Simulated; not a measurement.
# Simulated STM of Pd(111)-(√3×√3)R30°-Mn surface alloy, part 2 of 4

Wanted: filled- and empty-state images of Pd(111)-(√3×√3)R30°-Mn surface alloy.

Plane-wave DFT, LDA, built-in PAW (the session's first sound run).

So far, work function, upper face (eV): step 2 (relaxation) 5.24.

### 3. Band densities for the images

This step: plane-wave DFT, LDA, built-in PAW; Tersoff-Hamann images.

In the Tersoff-Hamann model the current follows the density of the states between the Fermi level and the bias, at the tip's place. That density is a faint tail, so the mesh is dense, empty bands are added and converged tightly, and narrow windows give the spectrum.

input.yaml reads:

```yaml
crystal:
  lattice:
    - [4.7642575497, 0.0, 0.0]
    - [2.3821287749, 4.1259680682, 0.0]
    - [0.0, 0.0, 24.0376776414]
  atoms:
    - { symbol: Pd, position: [0.0, 0.0, 0.3536115313] }
    - { symbol: Pd, position: [0.3333333333, 0.3333333333, 0.3536115313] }
    - { symbol: Pd, position: [0.6666666667, 0.6666666667, 0.3536115313] }
    - { symbol: Pd, position: [1.7e-09, 0.6666666667, 0.4470437081] }
    - { symbol: Pd, position: [0.3333333317, 1.7e-09, 0.4470437081] }
    - { symbol: Pd, position: [0.6666666667, 0.3333333317, 0.4470437081] }
    - { symbol: Pd, position: [-0.0023748733, 0.3357082066, 0.5384554524] }
    - { symbol: Pd, position: [0.3357082066, 0.6666666667, 0.5384554524] }
    - { symbol: Pd, position: [0.6666666667, -0.0023748733, 0.5384554524] }
    - { symbol: Pd, position: [0.0, 0.0, 0.6285845111] }
    - { symbol: Pd, position: [0.3333333333, 0.3333333333, 0.6285845111] }
    - { symbol: Mn, position: [0.6666666667, 0.6666666667, 0.6245912557], spin: 3.5 }
magnetization:
  spin_polarized: true
kpoints:
  mp_grid: { grid: [18, 18, 1] }
hamiltonian:
  xc: lda
scf:
  occupations: { method: fermi_dirac, width: 0.05 }
  convergence: { dr2_threshold: 1.0e-09 }
  n_extra_bands: 25
efield:
  axis: 3
  dipole_correction: true
  ramp_position: 0.97
  ramp_width: 0.06
output:
  band_densities:
    - { e_range: [-0.1, 0] }
    - { e_range: [-0.5, 0] }
    - { e_range: [-1.0, 0] }
    - { e_range: [0, 0.1] }
    - { e_range: [0, 0.5] }
    - { e_range: [0, 1.0] }
    - { e_range: [-2.0, -1.8] }
    - { e_range: [-1.8, -1.6] }
    - { e_range: [-1.6, -1.4] }
    - { e_range: [-1.4, -1.2] }
    - { e_range: [-1.2, -1.0] }
    - { e_range: [-1.0, -0.8] }
    - { e_range: [-0.8, -0.6] }
    - { e_range: [-0.6, -0.4] }
    - { e_range: [-0.4, -0.2] }
    - { e_range: [-0.2, 0.0] }
    - { e_range: [0.0, 0.2] }
    - { e_range: [0.2, 0.4] }
    - { e_range: [0.4, 0.6] }
    - { e_range: [0.6, 0.8] }
    - { e_range: [0.8, 1.0] }
    - { e_range: [1.0, 1.2] }
    - { e_range: [1.2, 1.4] }
    - { e_range: [1.4, 1.6] }
    - { e_range: [1.6, 1.8] }
    - { e_range: [1.8, 2.0] }
  band_residual_tolerance: 0.0001
  dos: { projected: true, e_range: [-5, 4] }
  write_potential: true
  write_density: true
  volumetric_format: npy
```

On the command line:

```sh
dft run input.yaml --threads 8 --pin off --max-ram 12288MiB --backend cpu --events-out ev --progress --plain --runs-dir out
```

Numbers of over 12 decimals in the logs are rounded to 6 here.

The program printed:

```text
[...]
Crystal: 12 atoms, lattice volume = 472.513 Å³
Basis set: ecut = 420 eV, 9159 PW (Γ)
Bands: 132, of which v1, the nominal top of the filled ones, is band 107 counted from 1 (106 counted from 0)
Symmetry: 6 space group operations
k-points: 37 of 324 (time reversal used)
[...]
Starting moments: Σ|m| = 3.5 μB on 1 of 12 sites
[...]
SCF iter   1: F=—  HF=-79142.639488 eV  |F-HF|=—  |Δ(HF+E_count)|=         —  Δρ=6.33e-2 (↑6.08e-2 ↓6.33e-2)  dr2=1.37e2  dr2_m=1.03e-1  M=3.772 μB ∫|m|=4.137 μB  β_m=1.00  ethr=3.10e-3  p=0.000 e·Å  D=3.09e-7 V/Å  ΔV_dip=-0.00 eV  dr2_dipole=1.19e1  V_vac-E_F(+/−)=2.91/2.91 eV  ⟨swp⟩=8.0  Hψ=42586  notcnv=0  defer=245
[...]
SCF iter  21: F=-79127.241368 eV  HF=-79127.241368 eV  |F-HF|=1.75e-10  |Δ(HF+E_count)|=  3.49e-10  Δρ=3.60e-8 (↑3.60e-8 ↓3.41e-8)  dr2=6.35e-11  dr2_m=2.37e-12  M=4.242 μB ∫|m|=5.029 μB  ethr=1.00e-12  p=0.045 e·Å  D=1.73e-2 V/Å  ΔV_dip=-0.42 eV  dr2_dipole=4.91e-12  V_vac-E_F(+/−)=5.25/5.67 eV  ⟨swp⟩=2.9  Hψ=23565  notcnv=0
SCF 1 converged in 21 iterations: F = -79127.241368 eV  dr2 = 6.35e-11
[...]
SCF converged after 21 iterations
Magnetization: 4.2420 μB (108.6210 up, 104.3790 down)
Absolute magnetization: 5.0307 μB (∫|ρ↑−ρ↓|, with the PAW one-centre terms)
[...]
Per-site moments (μB) at R_I (Å): [(-0.048865, 1.134641), (-0.048865, 1.134641), (-0.073033, 1.134641), (-0.058913, 1.116986), (-0.058913, 1.116986), (-0.058913, 1.116986), (0.087740, 1.073546), (0.087740, 1.073546), (0.087740, 1.073546), (0.080745, 1.109449), (0.080745, 1.109449), (3.843546, 1.073546)]
Free energy (F): -79127.241368 eV
[...]
Internal energy: -79127.055070 eV  (E = F + TS)
E sigma→0 (E₀):  -79127.148219 eV
Entropy (-TS):   -0.186299 eV (-15.525 meV/atom)
Fermi energy:    3.742625 eV
Dipole field:    D = 0.017288 V/Å  (p = 0.045143 e·Å, saw-weighted, corrected)
Work function:   Φ+ = 5.2534 eV   Φ− = 5.6689 eV
[...]
--- Band table (eV; the first three rows and the last of 74) ---
  k-point 0 ↑: bands = [... 103 lower, 3.4196, 3.4870, 3.4910, 3.4910, 3.5380, 3.5380, 3.6718, 3.6718, ... 21 higher]
  k-point 1 ↑: bands = [... 103 lower, 3.4054, 3.4654, 3.4935, 3.4961, 3.5723, 3.5948, 3.6057, 3.6720, ... 21 higher]
  k-point 2 ↑: bands = [... 103 lower, 3.3772, 3.4353, 3.4695, 3.5133, 3.5495, 3.6605, 3.6691, 3.7282, ... 21 higher]
  k-point 36 ↓: bands = [... 103 lower, 3.4817, 3.4956, 3.4956, 3.6138, 3.6138, 3.8278, 4.8135, 5.0693, ... 21 higher]
--- Band densities, each state counted as filled ---
  window                                       electrons  max residual (eV)  cut levels
  e_range: [-0.1, 0]                 1.691358 + 0.972222             2.4e-6           0
  e_range: [-0.5, 0]                 7.179012 + 6.422840             2.5e-6           0
  e_range: [-1, 0]                 13.564815 + 11.944444             2.5e-6           0
  e_range: [0, 0.1]                  0.916667 + 1.182099             3.6e-6           0
  e_range: [0, 0.5]                  2.456790 + 2.194444             1.2e-5           0
  e_range: [0, 1]                    3.345679 + 3.848765             3.1e-5           0
  e_range: [-2, -1.8]                2.064815 + 2.148148             2.3e-6           0
  e_range: [-1.8, -1.6]              2.608025 + 2.200617             2.2e-6           0
  e_range: [-1.6, -1.4]              2.358025 + 2.388889             2.0e-6           0
  e_range: [-1.4, -1.2]              1.697531 + 2.049383             2.0e-6           0
  e_range: [-1.2, -1]                2.734568 + 2.280864             2.1e-6           0
  e_range: [-1, -0.8]                2.984568 + 2.388889             2.3e-6           0
  e_range: [-0.8, -0.6]              2.012346 + 2.021605             2.4e-6           0
  e_range: [-0.6, -0.4]              2.330247 + 2.472222             2.4e-6           0
  e_range: [-0.4, -0.2]              2.851852 + 2.793210             2.4e-6           0
  e_range: [-0.2, 0]                 3.385802 + 2.268519             2.5e-6           0
  e_range: [0, 0.2]                  1.817901 + 1.459877             1.0e-5           0
  e_range: [0.2, 0.4]                0.546296 + 0.493827             1.2e-5           0
  e_range: [0.4, 0.6]                0.296296 + 0.444444             3.1e-5           0
  e_range: [0.6, 0.8]                0.259259 + 0.481481             3.0e-5           0
  e_range: [0.8, 1]                  0.425926 + 0.969136             2.4e-5           0
  e_range: [1, 1.2]                  0.314815 + 0.876543             2.7e-5           0
  e_range: [1.2, 1.4]                0.299383 + 0.524691             3.3e-5           0
  e_range: [1.4, 1.6]                0.385802 + 0.703704             3.0e-5           0
  e_range: [1.6, 1.8]                0.401235 + 1.459877             2.1e-5           0
  e_range: [1.8, 2]                  0.277778 + 0.842593             1.4e-5           0
```

It took 3.3 min on 8 threads of Arm Neoverse V1, shared host; peak memory 5.7 GiB.

In the SCF lines HF is the Harris–Foulkes energy and dr2 the Hartree energy of the density residual, in eV; the loop may stop once dr2 is under the threshold and the program's other checks hold. Hψ counts applications of the Hamiltonian.

Numbers from this step:

```yaml
energy_at_zero_smearing: -79127.1482 eV
total_moment: 4.242 μB
work_function_upper_face: 5.253 eV
work_function_lower_face: 5.669 eV
dipole_along_the_normal: 0.04514 e·Å
decay_constant_at_minus_0p1_v: 1.209 Å⁻¹
decay_constant_at_minus_0p5_v: 1.247 Å⁻¹
decay_constant_at_minus_1_v: 1.283 Å⁻¹
decay_constant_at_plus_0p1_v: 1.208 Å⁻¹
decay_constant_at_plus_0p5_v: 1.173 Å⁻¹
decay_constant_at_plus_1_v: 1.134 Å⁻¹
step_between_the_vacuum_levels: -0.4156 eV
```

Tip height over the top atom over a1 and a2. Constant current at the density 5.210e-04 e/Å^3, sample bias +1 V, tip polarisation 0.4 along the up spin.

Ten even steps from '0' (2.91 Å) to '9' (3.07 Å):
```
9987643322334678
8987643211123467
7887643210012346
6777643210001234
5666653210000123
4567654310000013
4567765421000012
4578887542111112
4578998754322223
4578999875433333
5568999986554444
6667899987666666
7767788887767777
8876667776667888
9987655555567899
9987654444456789
```
Columns: a1 from 0 to 0.938; rows upwards: a2 from 0 to 0.938.

Tip height over the top atom over a1 and a2. Constant current at the density 2.261e-07 e/Å^3, sample bias -0.1 V, tip polarisation 0.4 along the up spin.

Ten even steps from '_' (4.948 Å) to '@' (5.024 Å):
```
@@@@@@%%##**++========++**##%%@@
@@@@@@%%##**==----::::--==**##%%
%%@@@@%%##**==--::......--==**##
##%%@@%%##**==--..______..--==**
##%%%%%%%%**++--..________::--++
**##%%%%%%##**==::..______..--==
++##%%@@@@%%##++==::..____..::==
++##%%@@@@@@%%##++==--::....::==
++##%%@@@@@@@@%%##++==--------==
**##%%@@@@@@@@@@%%##**++======++
**##%%@@@@@@@@@@@@%%####********
##%%%%@@@@@@@@@@@@@@%%%%########
%%%%%%%%@@@@@@@@@@@@%%%%%%%%%%%%
@@@@@@%%%%%%%%%%%%%%%%%%@@@@@@@@
@@@@@@%%%%############%%%%@@@@@@
@@@@@@%%####**++++++****##%%@@@@
```
Columns: a1 from 0 to 0.938; rows upwards: a2 from 0 to 0.938.

Tip height over the top atom over a1 and a2. Constant current at the density 3.379e-04 e/Å^3, sample bias -1 V, tip polarisation 0.4 along the up spin.

Ten even steps from '0' (2.90 Å) to '9' (3.10 Å):
```
9987532111113578
8887531100001357
6776531000000135
5666431000000013
3555431000000012
3456542100000001
2466654210000001
2467876421000001
2468998642110001
2468999864321111
3457999976433333
4456899986555555
6656678876656677
8765566665556788
9876544444446789
9986533222234689
```
Columns: a1 from 0 to 0.938; rows upwards: a2 from 0 to 0.938.

Tip height over the top atom over a1 and a2. Constant current at the density 1.958e-06 e/Å^3, sample bias -1 V, tip polarisation 0.4 along the up spin.

Ten even steps from '_' (4.947 Å) to '@' (5.029 Å):
```
@@@@@@%%##++====----====++##%%@@
@@@@@@%%##++==--::::::--==++##%%
%%@@%%%%##++==::........::==++##
##%%%%%%##++==::..______..::==++
**##%%%%##**==--..________..--==
++##%%%%%%##++==::..______..::==
++**%%%%%%%%**++--::..____..::--
++**%%%%@@%%%%**++--::......::--
++**%%@@@@@@@@%%**++==--::::--==
++**%%@@@@@@@@@@%%**++==========
**##%%%%@@@@@@@@%%%%##**++++++++
####%%%%@@@@@@@@@@%%%%##########
%%%%%%%%%%%%@@@@%%%%%%%%%%%%%%%%
@@%%%%%%%%%%%%%%%%%%%%%%%%@@@@@@
@@@@@@%%####********####%%%%@@@@
@@@@@@%%##**++++++++++**##%%@@@@
```
Columns: a1 from 0 to 0.938; rows upwards: a2 from 0 to 0.938.

Density over a1 and a2. Constant height 5 Å over the top atom, sample bias -1 V, tip polarisation 0.4 along the up spin.

Ten even steps from '_' (1.71 × 1e-6 e/Å³) to '@' (2.12 × 1e-6 e/Å³):
```
@@@@@@%%**++==--------==++**%%@@
@@@@@@%%**++==::::::::::--++**%%
%%%%%%%%**++--::........::--++**
##%%%%%%##++--::..______..::==++
**##%%%%##**==::..________..::==
++**##%%##**++--::..______..::--
++**##%%%%##**==--::..____..::--
==**##%%@@%%##**==--::......::--
==**##%%@@@@%%##**++--::::::::--
++**##%%@@@@@@%%##**++====----==
****##%%@@@@@@@@%%##****++++++++
######%%@@@@@@@@@@%%######******
%%%%%%%%%%%%%%%%%%%%%%%%%%%%%%%%
@@%%%%%%##############%%%%%%@@@@
@@@@%%%%##************##%%%%@@@@
@@@@@@%%##**++++====++**##%%@@@@
```
Columns: a1 from 0 to 0.938; rows upwards: a2 from 0 to 0.938.

The local density of states 4 A over the top atom by energy, zero at the Fermi level; values in e/(Å³ eV):

| energy (eV) | mean over the cell | over Mn (atom 12) | over Pd (atom 10) |
| --- | --- | --- | --- |
| -1.90 | 9.9e-6 | 1.1e-5 | 8.8e-6 |
| -1.70 | 1.2e-5 | 1.3e-5 | 1.1e-5 |
| -1.50 | 1.4e-5 | 1.4e-5 | 1.4e-5 |
| -1.30 | 1.2e-5 | 1.2e-5 | 1.2e-5 |
| -1.10 | 2.0e-5 | 2.0e-5 | 1.9e-5 |
| -0.90 | 2.4e-5 | 2.1e-5 | 2.6e-5 |
| -0.70 | 2.4e-5 | 1.9e-5 | 2.8e-5 |
| -0.50 | 1.9e-5 | 1.5e-5 | 2.3e-5 |
| -0.30 | 3.5e-5 | 2.6e-5 | 4.1e-5 |
| -0.10 | 3.3e-5 | 2.7e-5 | 3.7e-5 |
| -0.05 | 3.0e-5 | 2.4e-5 | 3.3e-5 |
| 0.05 | 3.8e-5 | 2.9e-5 | 4.3e-5 |
| 0.10 | 3.1e-5 | 2.5e-5 | 3.5e-5 |
| 0.30 | 5.3e-5 | 4.7e-5 | 5.7e-5 |
| 0.50 | 5.6e-5 | 4.9e-5 | 6.1e-5 |
| 0.70 | 6.0e-5 | 4.9e-5 | 6.7e-5 |
| 0.90 | 1.1e-4 | 8.4e-5 | 1.2e-4 |
| 1.10 | 9.2e-5 | 7.6e-5 | 1.0e-4 |
| 1.30 | 4.8e-5 | 4.3e-5 | 5.2e-5 |
| 1.50 | 8.1e-5 | 8.8e-5 | 7.9e-5 |
| 1.70 | 8.9e-5 | 1.1e-4 | 7.9e-5 |
| 1.90 | 8.1e-5 | 1.0e-4 | 7.1e-5 |

Spin polarisation of the vacuum states at 4 A against energy, zero at the Fermi level:

| energy (eV) | mean over the cell | over Mn (atom 12) | over Pd (atom 10) |
| --- | --- | --- | --- |
| -1.90 | 0.171 | 0.00541 | 0.307 |
| -1.70 | 0.0848 | 0.194 | 0.0369 |
| -1.50 | 0.438 | 0.455 | 0.457 |
| -1.30 | 0.232 | 0.475 | 0.131 |
| -1.10 | 0.0912 | 0.400 | -0.0474 |
| -0.90 | 0.0442 | 0.217 | -0.00536 |
| -0.70 | 0.0715 | 0.116 | 0.0638 |
| -0.50 | -0.00260 | 0.0985 | -0.0238 |
| -0.30 | -0.180 | -0.162 | -0.146 |
| -0.10 | -0.232 | -0.230 | -0.219 |
| -0.05 | -0.288 | -0.260 | -0.288 |
| 0.05 | -0.318 | -0.223 | -0.347 |
| 0.10 | -0.0924 | 0.0108 | -0.125 |
| 0.30 | -0.0785 | -0.0136 | -0.106 |
| 0.50 | -0.285 | -0.183 | -0.328 |
| 0.70 | -0.250 | -0.104 | -0.302 |
| 0.90 | -0.228 | -0.0662 | -0.287 |
| 1.10 | -0.113 | 0.0784 | -0.179 |
| 1.30 | -0.0514 | 0.134 | -0.115 |
| 1.50 | 0.548 | 0.352 | 0.641 |
| 1.70 | 0.310 | -0.0125 | 0.516 |
| 1.90 | 0.171 | -0.0706 | 0.329 |

States from -0.1 to 0 eV. Table of planar mean of the window's density by height over the top atom:

| height over the top atom (Å) | planar mean of the window's density (e/Å³) |
| --- | --- |
| 1.50 | 8.4e-4 |
| 1.75 | 5.1e-4 |
| 2.00 | 3.0e-4 |
| 2.25 | 1.8e-4 |
| 2.50 | 1.0e-4 |
| 2.75 | 5.7e-5 |
| 3.00 | 3.2e-5 |
| 3.25 | 1.8e-5 |
| 3.50 | 9.9e-6 |
| 3.75 | 5.5e-6 |
| 4.00 | 3.0e-6 |
| 4.25 | 1.6e-6 |
| 4.50 | 8.8e-7 |
| 4.75 | 4.8e-7 |
| 5.00 | 2.6e-7 |
| 5.25 | 1.4e-7 |
| 5.50 | 7.5e-8 |
| 5.75 | 4.0e-8 |
| 6.00 | 2.2e-8 |
| 6.25 | 1.2e-8 |
| 6.50 | 6.3e-9 |
| 6.75 | 3.4e-9 |
| 7.00 | 1.9e-9 |

Projected DOS per atom over height of the atomic layer and energy from the Fermi level. Layers: Pd3 Pd3 Pd3 MnPd2 from below.

Ten even steps from '0' (0.02 states/eV) to '9' (2.61 states/eV), each cell a mean:
```
0000
0000
0000
0000
0003
0004
0002
0002
0000
5642
9876
9557
8557
8667
8548
9779
7998
4553
5665
5654
4783
1792
```
Columns: height of the atomic layer (Å) from 8.5 to 15.1; rows upwards: energy from the Fermi level (eV) from -4.97 to 3.92.

Site moment by atom:

| atom | site moment (μB) |
| --- | --- |
| Pd1 | -0.05 |
| Pd2 | -0.05 |
| Pd3 | -0.07 |
| Pd4 | -0.06 |
| Pd5 | -0.06 |
| Pd6 | -0.06 |
| Pd7 | 0.09 |
| Pd8 | 0.09 |
| Pd9 | 0.09 |
| Pd10 | 0.08 |
| Pd11 | 0.08 |
| Mn12 | 3.84 |

Spin density in the ca plane at fractional y = 0.667, with atoms of Pd and Mn within 0.2 Å of it.

Ten even steps from '0' (-0.1 e/Å³) to '9' (5.8 e/Å³), each cell a mean:
```
00000000000000000000000000000000000000000000
00000000000000000000000000000000000000000000
00000000000000000000000012100000000000000000
00000000000000000000000169400000000000000000
00000000000000000000000169400000000000000000
00000000000000000000000023100000000000000000
00000000000000000000000000000000000000000000
00000000000000000000000000000000000000000000
00000000000000000000000000000000000000000000
00000000000000000000000000000000000000000000
00000000000000000000000000000000000000000000
00000000000000000000000000000000000000000000
00000000000000000000000000000000000000000000
```
Columns run along c (16.0 Å, from fractional 0.25 to 0.91 of the cell), rows up along a (4.8 Å). Atoms in or near the plane, at fractional coordinates: Pd at (0.35, 0.67), Pd at (0.45, 0.00), Pd at (0.54, 0.34), Mn at (0.62, 0.67).

Band density in the ca plane at fractional y = 0.667, with atoms of Pd and Mn within 0.2 Å of it.

Ten steps, logarithmic in the rise over the least value, from '0' (0.00 Å⁻³) to '9' (0.19 Å⁻³), each cell a mean:
```
00000111113799873001000011110000000000000000
00011345421588641011000123211000000000000000
00013578741244310011100256521000000000000000
00124789862011100000000379621000000000000000
00124799862000000001100379621000000000000000
00024688641011100123321367421000000000000000
00012455420011101356741133210000000000000000
00001122100001102688863111110000000000000000
00000011000000002689973100000000000000000000
00000111100123311578763100111000000000000000
00000111101356641356431000111000000000000000
00000011102579963123210000111000000000000000
00000011013799974100000001111000000000000000
```
Columns run along c (16.0 Å, from fractional 0.25 to 0.91 of the cell), rows up along a (4.8 Å). Atoms in or near the plane, at fractional coordinates: Pd at (0.35, 0.67), Pd at (0.45, 0.00), Pd at (0.54, 0.34), Mn at (0.62, 0.67).

Band density in the ca plane at fractional y = 0.667, with atoms of Pd and Mn within 0.2 Å of it.

Ten steps, logarithmic in the rise over the least value, from '0' (0.00 × 1e-1 Å⁻³) to '9' (8.19 × 1e-1 Å⁻³), each cell a mean:
```
00001111113799973001000011111000000000000000
00012345421577752011100123221000000000000000
00124688752244421011101256531000000000000000
00136899973011100000001489732100000000000000
00136899973001000011101489732100000000000000
00124788752011100134321367521000000000000000
00013455431011101467742233211000000000000000
00011222110011102689863111111000000000000000
00001111100001003799974111111000000000000000
00001111100123211578863100111100000000000000
00011111111356641356642001111100000000000000
00001111112689963123210001111100000000000000
00001111013799973100000001111100000000000000
```
Columns run along c (16.0 Å, from fractional 0.25 to 0.91 of the cell), rows up along a (4.8 Å). Atoms in or near the plane, at fractional coordinates: Pd at (0.35, 0.67), Pd at (0.45, 0.00), Pd at (0.54, 0.34), Mn at (0.62, 0.67).

By hand: a state at energy E under a flat barrier decays with κ = 0.512 √(barrier in eV) Å⁻¹. For the window at +0.1 V the mean barrier is 5.25 − (+0.05) = 5.20 eV, so κ = 1.17 Å⁻¹ for states at the zone centre; the fit gives 1.21 Å⁻¹. It is larger, as for states with momentum along the surface, which decay faster.

Over the biases and setpoints the corrugation runs from 0.072 to 0.27 Å.

[end of part 2 of 4]

[Logs are printed without paths, hosts, clocks, repeated set-up lines and the standing remarks that a program may print on its own settings, such as how far it seeks lower states.]

[Hosts, paths, dates, database ids (printed as entryN), source tags and the programs' standing remarks are cut or masked in the printed files.]
